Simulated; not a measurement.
# Calculated records

## Simulated STM of Cu(100)-(2x1)-O, hollow site

The cell holds 9 atoms: 8 Cu and 1 O. Its edges and angles: a = 5.105 Å, b = 2.553 Å, c = 23.320 Å, α = 90.0°, β = 90.0°, γ = 90.0°. Vacuum lies along c.

| Property | Result |
| --- | --- |
| method | plane-wave DFT, PBEsol, built-in PAW; Tersoff-Hamann images (and 1 further level or step) |
| program | unnamed code |
| settings of one run | cutoff 420 eV, 12×24×1 k-mesh, Fermi-Dirac occupations, smearing width 0.05 eV, surface Cu(100)-(2x1)-O, hollow site, biases (-0.05, -0.4, -1.2, 0.05, 0.4, 1.2) V, heights (3.5) Å, PAW set soft 2 |
| cost | 4 runs, 2.7 min in all on 4 threads of Intel Xeon at 2.60GHz (Ice Lake), shared host (the runs of this entry) |
| notes | This run has no spin polarisation, although Cu can carry a moment. The program’s warnings: published levels not confirmed and xc potential rough in thin density. Windows of 0.1 eV or less hold few states of the mesh, so their images are sensitive to sampling. The in-plane cell was held at the value typed in, not relaxed. |
| work function | 5.67 eV |
| filled states, sample bias -0.05 V, setpoint the mean density at 3.5 Å | corrugation 0.23 Å, highest over O |
| filled states, sample bias -0.4 V, setpoint the mean density at 3.5 Å | corrugation 0.29 Å, highest over O |
| filled states, sample bias -1.2 V, setpoint the mean density at 3.5 Å | corrugation 0.34 Å, highest over O |
| empty states, sample bias +0.05 V, setpoint the mean density at 3.5 Å | corrugation 0.86 Å, highest over O |
| empty states, sample bias +0.4 V, setpoint the mean density at 3.5 Å | corrugation 0.19 Å, highest over O |
| empty states, sample bias +1.2 V, setpoint the mean density at 3.5 Å | corrugation 0.068 Å, highest over O |

The bright spots lie over O in the filled states and over O in the empty states, with corrugations from 0.068 to 0.86 Å. Between 3 and 5 Å the density falls as exp(−2κz) with κ from 1.27 to 1.37 Å⁻¹, so the current drops by a factor of 13 to 16 per ångström.

[Hosts, paths, dates, database ids (printed as entryN), source tags and the programs' standing remarks are cut or masked in the printed files.]
